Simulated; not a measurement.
# NiTe2 (P-3m1): electron–phonon coupling and resistivity, part 2 of 3

Aim: how strongly do electrons couple to phonons in NiTe2 (P-3m1), and what resistivity does that give?

DFT PBEsol, scalar-relativistic, plane waves, PAW; PAW set soft_1.

So far. Step 2 (Relaxing cell and atoms): The largest force is now 0.0026 eV/Å and the largest stress component 0.043 GPa. Step 3 (Relaxing tightly for phonons): The largest force is now 4.5e-5 eV/Å and the largest stress component 0.0015 GPa, small enough for phonons. The relaxed cell has a = 3.836, c = 5.134 Å (conventional setting).

## Step 4: Electron–phonon run: q 3×3×2, k 6×6×4, scattering 12×12×8

Phonons, couplings and the Boltzmann equation in one run.

Contents of input.yaml:

```yaml
crystal:
  lattice:
    - [3.8358835248, 0.0, 0.0]
    - [-1.9179417624, 3.3219725785, 0.0]
    - [0.0, 0.0, 5.133806497]
  atoms:
    - { symbol: Ni, position: [0.0, 0.0, 0.0] }
    - { symbol: Te, position: [0.3333333333, 0.6666666667, 0.2514370048] }
    - { symbol: Te, position: [0.6666666667, 0.3333333333, 0.7485629952] }
kpoints:
  mp_grid: { grid: [6, 6, 4] }
hamiltonian:
  xc: pbesol
  pseudopotentials: { kind: paw, paw: { folder: soft_1 }, xc_functional: pbe }
scf:
  occupations: { method: methfessel_paxton, width: 0.2 }
output:
  eigenvalues: true
phonons:
  method: dfpt
  qmesh: [3, 3, 2]
  temperatures: { t_max: 1000, t_step: 50 }
  qpath:
    path:
      - [[0.0, 0.0, 0.0], [0.5, 0.0, 0.0], [0.33333333, 0.33333333, 0.0], [0.0, 0.0, 0.0], [0.0, 0.0, 0.5], [0.5, 0.0, 0.5], [0.33333333, 0.33333333, 0.5], [0.0, 0.0, 0.5]]
      - [[0.5, 0.0, 0.5], [0.5, 0.0, 0.0]]
    npoints: 6
  electrical_resistivity:
    mesh: [12, 12, 8]
    temperatures: [20.0, 50.0, 80.0, 100.0, 150.0, 200.0, 273.0, 300.0, 400.0, 500.0, 600.0, 800.0]
  superconductivity: { mesh: [12, 12, 8] }
```

Run with:

```sh
$ dft run input.yaml --threads 16 --pin off --max-ram 92160MiB --backend cuda --events-out ev --progress --plain --runs-dir out --max-vram 78GiB
```

Numbers of over 12 decimals in the logs are rounded to 6 here.

The log of the run:

```text
Warning: phonons: the dynamical matrix that this run interpolates holds no multipole term above the dipole-dipole one, and a site of this crystal is no centre of inversion, so its interpolated transverse optical and acoustic branches and sound speeds can stay off near Gamma, and the density of states and the thermodynamics with them. What a run solves at a wave vector of phonons.qpoints, Gamma apart, where the deck admits one, is free of this, and under fd what a larger phonons.supercell samples
[...]
Crystal: 3 atoms, lattice volume = 65.419 Å³
Basis set: ecut = 420 eV, 1277 PW (Γ), exchange–correlation on 54×54×72 points (8 copies of the dense FFT grid, shifted against one another)
Bands: 30, of which v1, the nominal top of the filled ones, is band 25 counted from 1 (24 counted from 0)
Symmetry: 12 space group operations
k-points: 24 of 144
[...]
SCF iter   1: F=—  HF=-19612.808988 eV  |F-HF|=—  |Δ(HF+E_count)|=         —  Δρ=1.90e-1  dr2=2.49e1  ethr=3.10e-3  ⟨swp⟩=7.4  Hψ=3350  notcnv=0
[...]
SCF iter   2: F=—  HF=-19612.646120 eV  |F-HF|=—  |Δ(HF+E_count)|=   1.63e-1  S|Δr|=    0.00e0  Δρ=2.92e-1  dr2=3.12e1  ethr=3.10e-3  ⟨swp⟩=4.0  Hψ=1986  notcnv=0
[...]
SCF iter  16: F=-19608.972804 eV  HF=-19608.972804 eV  |F-HF|=3.64e-12  |Δ(HF+E_count)|=  3.64e-12  S|Δr|=    0.00e0  Δρ=5.15e-8  dr2=1.26e-12  ethr=1.00e-12  ⟨swp⟩=6.6  Hψ=3413  notcnv=0
SCF 1 converged in 16 iterations: F = -19608.972804 eV  dr2 = 1.26e-12
[...]
SCF iter   1: F=—  HF=-19608.972182 eV  |F-HF|=—  |Δ(HF+E_count)|=         —  Δρ=7.21e-7  dr2=3.37e-10  ethr=1.66e-7  ⟨swp⟩=3.4  Hψ=5216  notcnv=0
eigensolver tolerance schedule: the retry pair's looser diagonalisation over-reported the residual by 246012.21 of it (diagonalisation noise at an unbounded share of the residual, at the tolerance the schedule requests for it); recorded, not acted on — ethr = c·dr2/N_el stays at c = 1.0e-1
[...]
SCF iter   2: F=—  HF=-19608.972804 eV  |F-HF|=—  |Δ(HF+E_count)|=   6.21e-4  S|Δr|=    0.00e0  Δρ=3.24e-7  dr2=3.54e-11  ethr=1.00e-12  ⟨swp⟩=4.1  Hψ=2180  notcnv=0
[...]
SCF 2 converged in 4 iterations: F = -19608.972804 eV  dr2 = 9.08e-12
[...]
SCF 3 converged in 16 iterations: F = -19608.972804 eV  dr2 = 1.28e-12
[...]
SCF converged after 16 iterations
[...]
mean free path at 50 K (of a tensor a third of its trace): 104 nm by what each carries, 85.0 by the Fermi surface alone
  Hall coefficient in a weak field at 50 K (a third of the trace): -3.064e-11 m³/C (how far it moves between the two finest meshes is not known); by each state's relaxation time: -2.604e-11 m³/C; by a constant relaxation time: 9.775e-12 m³/C
[...]
the resistivity times a path that all electrons share, by the Fermi surface of the deck's mesh alone (a third of the trace): 1.222e-15 Ω·m²
  not converged in the mesh (λ; λ_tr; the resistivity at 20 K by 38.99 %; the resistivity at 50 K by 35.32 %; the resistivity at 80 K by 34.30 %; the resistivity at 100 K by 33.82 %; the resistivity at 150 K by 33.19 %; the resistivity at 200 K by 32.80 %; the resistivity at 273 K by 32.07 %; the resistivity at 300 K by 31.76 %; the resistivity at 400 K by 30.45 %; the resistivity at 500 K by 29.07 %; the resistivity [...]
  vibrations of 18 cells: unjudged by the run; compare a larger repeat
  the changes of the potential over all sites missed a rigid shift's by 0.00 % (the site terms' by 0.01 %)
  at the force constants' own smearing the fine mesh and the k-points of their solves give squared frequencies that differ by 26.4 % of the larger at the most, at (0, 0, 0)
--- Superconductivity: potentials and phonons of a 3×3×2 supercell ---
           mesh         λ    ħω_log (meV)  μ* declared at (meV)
        12×12×8    0.4485          11.352               13.833
          6×6×4    0.3661          11.580               14.042
  λ by the species' shares of the modes' patterns: Ni 0.0740, Te 0.3745
  with the Fermi level up to 28.1 meV (the hardest mode) off, states and modes as they are: density of states 0.7996 to 0.8297 /eV of one spin and cell, λ 0.4441 to 0.4628
  transition temperature on the deck's mesh (K), isotropic and anisotropic, restricted to the Fermi surface (FSR) and over the full bandwidth (FBW), and the last with the density of states resolved in a narrower window:
        μ*   McMillan   Allen–Dynes      iso. FSR      iso. FBW    aniso. FSR    aniso. FBW  narrow window
      0.08      1.416         1.446         1.315         1.315         1.549         1.552          1.552
      0.10      1.001         1.020         0.903         0.903         1.118         1.120          1.120
      0.12      0.666         0.678         0.585         0.586         0.776         0.777          0.777
      0.13      0.529         0.538         0.459         0.460         0.636         0.637          0.637
      0.14      0.411         0.417         0.353         0.354         0.515         0.516          0.516
      0.16      0.229         0.232         0.195         0.196         0.325         0.326          0.325
      0.20      0.045         0.045    none_found    none_found         0.108         0.109          0.108
  none_found: no transition down to 0.1 K
  isotope coefficients −∂ln Tc/∂ln M under μ* = 0.13, the force constants as they are, of the isotropic transitions restricted to the Fermi surface and over the full bandwidth: Ni 0.003 and 0.002, Te 0.285 and 0.285
  gaps at the Fermi level over the full bandwidth under μ* = 0.1, 0.280 K: 0.066 to 0.255 meV
[...]
not converged in the mesh (λ, the transition temperature): between neighbouring meshes, the two finest first, λ moves by 18.37 % and the anisotropic transition temperature over the full bandwidth at μ* = 0.13 by 71.05 %; converged means that the two finest part by at most 2.00 % and 5.00 %
  vibrations of 18 cells: unjudged by the run; compare a larger repeat
[...]
```

The job ended after 30 s (1 × NVIDIA GB200 with 16 threads of Arm Neoverse V2, shared host; peak memory 3.4 GiB).

Numbers from this step:

```yaml
zero_point_energy: 0.07602 eV/cell
share_of_imaginary_modes_in_the_plain_interpolation_between_solved_wavevectors: 0
highest_frequency_solved_or_plainly_interpolated: 227.3 cm⁻¹
debye_temperature_second_moment: 277 K
resistivity_at_300_k: 17.8 μΩ cm, mean of the axes
coupling_constant_lambda: 0.4485
density_of_states_at_the_fermi_level: 0.8081 states/eV a spin and cell
log_mean_phonon_energy_omega_log: 11.35 meV
transport_coupling_constant_lambda_tr: 0.4645, 0.4645, 0.4635 (xx, yy, zz)
drude_plasma_energy: 5.403, 5.403, 5.505 eV (xx, yy, zz)
resistivity_times_mean_free_path: 12.63, 12.63, 11.4 × 10⁻¹⁶ Ω m² (xx, yy, zz)
second_moment_phonon_energy_omega: 13.83 meV
```

Phonon-limited, linearised Boltzmann equation on a 12x12x8 mesh. The resistivity by temperature; values in μΩ cm:

| temperature (K) | along x | along z |
| --- | --- | --- |
| 20 | 0.0913 | 0.0831 |
| 50 | 1.46 | 1.39 |
| 80 | 3.51 | 3.39 |
| 100 | 4.91 | 4.76 |
| 150 | 8.31 | 8.10 |
| 200 | 11.6 | 11.3 |
| 273 | 16.2 | 15.9 |
| 300 | 17.9 | 17.6 |
| 400 | 24.1 | 23.6 |
| 500 | 30.1 | 29.6 |
| 600 | 36.1 | 35.6 |
| 800 | 47.8 | 47.3 |

The run reports squared frequencies that differ by up to 26 % between the solve mesh and the fine mesh. By its own test the run is not converged in the mesh. λ = 0.449 and 17.8 μΩ cm at 300 K. The run's own test puts 32 % between its two finest meshes on the component of the resistivity at 300 K that moves most, so it is not converged. By the run's own test λ moves by 18 % between its two finest scattering meshes.

## Step 5: Coupling and resistivity: q 3×3×2, k 9×9×6, scattering 12×12×8

The next rung changes the k mesh of the density and its response.

Edit input.yaml of step 4 so:

```diff
@@ -10,3 +10,3 @@
 kpoints:
-  mp_grid: { grid: [6, 6, 4] }
+  mp_grid: { grid: [9, 9, 6] }
 hamiltonian:
```

The log of the run:

```text
[the first part of the log is left out]
  mean free path at 600 K (of a tensor a third of its trace): 3.85 nm by what each carries, 3.41 by the Fermi surface alone
  Hall coefficient in a weak field at 600 K (a third of the trace): -2.204e-11 m³/C (how far it moves between the two finest meshes is not known); by each state's relaxation time: -1.448e-11 m³/C; by a constant relaxation time: 1.148e-11 m³/C
  mean free path at 800 K (of a tensor a third of its trace): 2.91 nm by what each carries, 2.57 by the Fermi surface alone
  Hall coefficient in a weak field at 800 K (a third of the trace): -1.989e-11 m³/C (how far it moves between the two finest meshes is not known); by each state's relaxation time: -1.285e-11 m³/C; by a constant relaxation time: 1.361e-11 m³/C
  the resistivity times a path that all electrons share, by the Fermi surface of the deck's mesh alone (a third of the trace): 1.221e-15 Ω·m²
  not converged in the mesh (λ; λ_tr; the resistivity at 20 K by 38.41 %; the resistivity at 50 K by 35.04 %; the resistivity at 80 K by 34.03 %; the resistivity at 100 K by 33.55 %; the resistivity at 150 K by 32.93 %; the resistivity at 200 K by 32.55 %; the resistivity at 273 K by 31.88 %; the resistivity at 300 K by 31.58 %; the resistivity at 400 K by 30.26 %; the resistivity at 500 K by 28.66 %; the resistivity [...]
  vibrations of 18 cells: unjudged by the run; compare a larger repeat
  the changes of the potential over all sites missed a rigid shift's by 0.00 % (the site terms' by 0.01 %)
  at the force constants' own smearing the fine mesh and the k-points of their solves give squared frequencies that differ by 9.8 % of the larger at the most, at (0, 0, 0)
--- Superconductivity: potentials and phonons of a 3×3×2 supercell ---
           mesh         λ    ħω_log (meV)  μ* declared at (meV)
        12×12×8    0.4474          11.384               13.844
          6×6×4    0.3676          11.585               14.046
  λ by the species' shares of the modes' patterns: Ni 0.0735, Te 0.3739
  with the Fermi level up to 28.1 meV (the hardest mode) off, states and modes as they are: density of states 0.7988 to 0.8248 /eV of one spin and cell, λ 0.4458 to 0.4610
  transition temperature on the deck's mesh (K), isotropic and anisotropic, restricted to the Fermi surface (FSR) and over the full bandwidth (FBW), and the last with the density of states resolved in a narrower window:
        μ*   McMillan   Allen–Dynes      iso. FSR      iso. FBW    aniso. FSR    aniso. FBW  narrow window
      0.08      1.406         1.435         1.306         1.307         1.535         1.538          1.538
      0.10      0.992         1.011         0.895         0.895         1.105         1.107          1.107
      0.12      0.659         0.671         0.579         0.579         0.764         0.766          0.766
      0.13      0.522         0.531         0.454         0.454         0.625   unconverged          0.626
      0.14      0.405         0.412         0.349         0.349         0.505         0.506          0.506
      0.16      0.225         0.228         0.192         0.192         0.317         0.318          0.318
      0.20      0.043         0.044    none_found    none_found         0.103         0.104          0.104
  unconverged_eigenvalue: the search for the transition did not converge, at 0.626 K: the leading eigenvalue does not settle
  none_found: no transition down to 0.1 K
  isotope coefficients −∂ln Tc/∂ln M under μ* = 0.13, the force constants as they are, of the isotropic transitions restricted to the Fermi surface and over the full bandwidth: Ni 0.002 and 0.002, Te 0.284 and 0.284
  gaps at the Fermi level over the full bandwidth under μ* = 0.1, 0.277 K: 0.065 to 0.252 meV
  gaps at the Fermi level over the full bandwidth under μ* = 0.16, 0.079 K: 0.008 to 0.077 meV
  not converged in the mesh (λ, the transition temperature): between neighbouring meshes, the two finest first, λ moves by 17.84 % and the anisotropic transition temperature over the full bandwidth at μ* = 0.13 by (not known); converged means that the two finest part by at most 2.00 % and 5.00 %
  vibrations of 18 cells: unjudged by the run; compare a larger repeat
  the changes of the potential over all sites missed a rigid shift's by 0.00 % (the site terms' by 0.01 %)
  at the force constants' own smearing the fine mesh and the k-points of their solves give squared frequencies that differ by 9.8 % of the larger at the most, at (0, 0, 0)
```

Wall time 33 s (1 × NVIDIA GB200 with 16 threads); peak memory 3.4 GiB.

Residual by cycle:

cycle, log10 residual and a bar from the least value:
```
        1        1.4 ##############################
        4        1.0 #############################
        7       -0.9 #########################
       11       -5.7 #############
       14       -9.1 #####
       17       -9.4 ####
       20      -11.1 
       23        0.2 ###########################
       26       -0.5 #########################
       30       -4.9 ###############
       33       -7.6 ########
       36      -11.1
```

No converged result was reached; the numbers in the log don't describe the system.

After 36 cycles the residual stands at 8.7e-12, still falling.

The program's message: “superconductivity: no transition temperature is told on phonons.superconductivity.mesh under μ* = 0.13 (the search for the transition did not converge, at 0.626 K: the leading eigenvalue does not sett …”

## Step 6: Electron–phonon run: q 3×3×3, k 12×12×6, scattering 18×18×12

The next rung changes the q mesh, which sets the reach of the force constants and couplings; the k mesh of the density and its response; the scattering mesh, which samples the Fermi surface.

Edit input.yaml of step 5 so:

```diff
@@ -10,3 +10,3 @@
 kpoints:
-  mp_grid: { grid: [9, 9, 6] }
+  mp_grid: { grid: [12, 12, 6] }
 hamiltonian:
@@ -20,3 +20,3 @@
   method: dfpt
-  qmesh: [3, 3, 2]
+  qmesh: [3, 3, 3]
   temperatures: { t_max: 1000, t_step: 50 }
@@ -28,4 +28,4 @@
   electrical_resistivity:
-    mesh: [12, 12, 8]
+    mesh: [18, 18, 12]
     temperatures: [20.0, 50.0, 80.0, 100.0, 150.0, 200.0, 273.0, 300.0, 400.0, 500.0, 600.0, 800.0]
-  superconductivity: { mesh: [12, 12, 8] }
+  superconductivity: { mesh: [18, 18, 12] }
```

The log of the run:

```text
[...]
Crystal: 3 atoms, lattice volume = 65.419 Å³
Basis set: ecut = 420 eV, 1277 PW (Γ), exchange–correlation on 54×54×72 points (8 copies of the dense FFT grid, shifted against one another)
Bands: 30, of which v1, the nominal top of the filled ones, is band 25 counted from 1 (24 counted from 0)
Symmetry: 12 space group operations
k-points: 100 of 864
[...]
0.13      0.580         0.590         0.504         0.505         0.717         0.718          0.718
      0.14      0.455         0.462         0.392         0.392         0.588         0.589          0.589
      0.16      0.259         0.263         0.221         0.221         0.382         0.383          0.383
      0.20      0.055         0.055    none_found    none_found         0.139         0.139          0.139
  none_found: no transition down to 0.1 K
[...]
vibrations of 27 cells: unjudged by the run; compare a larger repeat
[...]
[key lines of the parts left out:]
SCF converged after 17 iterations
```

The job ended after 68 s (1 × NVIDIA GB200 with 16 threads; peak memory 4.4 GiB; 10 min of CPU time).

Numbers from this step:

| Item | Value |
| --- | --- |
| zero-point energy | 0.07556 eV/cell |
| highest frequency, solved or plainly interpolated | 226.0 cm⁻¹ |
| Debye temperature (second moment) | 275 K |
| resistivity at 300 K | 17.87 μΩ cm, mean of the axes |
| coupling constant λ | 0.4554 |
| density of states at the Fermi level | 0.8116 states/eV a spin and cell |
| transport coupling constant λ_tr | 0.4743, 0.4743, 0.4562 (xx, yy, zz) |
| Drude plasma energy | 5.52, 5.52, 5.306 eV (xx, yy, zz) |
| resistivity times mean free path | 12.13, 12.13, 11.95 × 10⁻¹⁶ Ω m² (xx, yy, zz) |
| second-moment phonon energy ħω₂ | 13.82 meV |

Resistivity, by row:

| T (K) | ρ_xx (μΩ cm) | ρ_yy | ρ_zz | ρ by Ziman's lowest order, mean | ρ by relaxation times, mean | within 2 % of the coarser mesh |
| --- | --- | --- | --- | --- | --- | --- |
| 20 | 0.08644 | 0.08644 | 0.0832 | 0.144 | 0.09486 | no |
| 50 | 1.416 | 1.416 | 1.45 | 1.717 | 1.452 | no |
| 80 | 3.423 | 3.423 | 3.556 | 3.825 | 3.474 | no |
| 100 | 4.792 | 4.792 | 5 | 5.25 | 4.85 | no |
| 150 | 8.124 | 8.124 | 8.512 | 8.74 | 8.197 | no |
| 200 | 11.34 | 11.34 | 11.9 | 12.14 | 11.43 | no |
| 273 | 15.91 | 15.91 | 16.7 | 16.99 | 16.02 | no |
| 300 | 17.57 | 17.57 | 18.46 | 18.76 | 17.69 | no |
| 400 | 23.63 | 23.63 | 24.85 | 25.23 | 23.78 | no |
| 500 | 29.54 | 29.54 | 31.13 | 31.58 | 29.75 | no |
| 600 | 35.34 | 35.34 | 37.34 | 37.85 | 35.61 | no |
| 800 | 46.73 | 46.73 | 49.68 | 50.22 | 47.18 | no |

By its own test the run is not converged in the mesh. λ = 0.455 and 17.9 μΩ cm at 300 K, against 0.449 and 17.8 in the run with q 3×3×2, k 6×6×4, scattering 12×12×8 (+1.5 % and +0.4 %).

(Continued in part 3 of 3.)

[Logs are printed without paths, hosts, clocks, repeated set-up lines and the standing remarks that a program may print on its own settings, such as how far it seeks lower states.]

[Hosts, paths, dates, database ids (printed as entryN), source tags and the programs' standing remarks are cut or masked in the printed files.]
